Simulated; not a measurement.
The vibrational modes at Γ computed for BiSb (model cell, started as rocksalt type), space group R3m.

Method: DFT PBE, scalar-relativistic, plane waves, PAW. Run with cutoff 420 eV, 9×9×9 k-mesh, fixed occupations. The program's warnings: field response mesh resolution. With the field response the log warns that the k mesh is coarse for the force constants too, so the frequencies may not be converged. In this run the field response is not settled by the k meshes in reach, so its dielectric tensor, Born charges and longitudinal modes are rough. Spin-orbit coupling is left out, which can matter for the heavy elements here. The starting cell was built on a prototype and not taken from a measurement, so the phase need not exist.

Patterns of degenerate modes are one choice out of their space. Modes at Γ, with each element's share of the kinetic energy:

```csv
mode,frequency (cm⁻¹),symmetry,Sb %,Bi %
1,0.0,acoustic,37,63
2,0.0,acoustic,37,63
3,0.0,acoustic,37,63
4,91.7,E,63,37
5,91.7,E,63,37
6,124.7,A1,63,37
```

Displacements in mode 5 (91.7 cm⁻¹), the largest set to 1:
```
Sb1  0.00  1.00  0.00
Bi2  0.00 -0.58  0.00
```

Displacements in mode 6 (124.7 cm⁻¹), the largest set to 1:
```
Sb1  0.00  0.00  1.00
Bi2  0.00  0.00 -0.58
```

In doubt: the program warns that the response may not be converged on this k-mesh, which bears on the force constants and all frequencies.

Q: Describe the result.

The highest mode in this list at Γ, 124.7 cm⁻¹, has its largest share on Sb (63 % of the kinetic energy). 2 atoms give 6 modes, of which three are translations at zero and 3 are optical. In the optical mode the centre of mass rests, so Sb takes the share M(Bi)/(M(Sb) + M(Bi)) = 63 % of the kinetic energy.

Run time: 96 s on 4 threads of Arm Neoverse V2, shared host (DFPT phonons, PBE, BiSb, 2 atoms, k-mesh 9×9×9, cutoff 420 eV).

[Logs are printed without paths, hosts, clocks, repeated set-up lines and the standing remarks that a program may print on its own settings, such as how far it seeks lower states.]

[Hosts, paths, dates, database ids (printed as entryN), source tags and the programs' standing remarks are cut or masked in the printed files.]
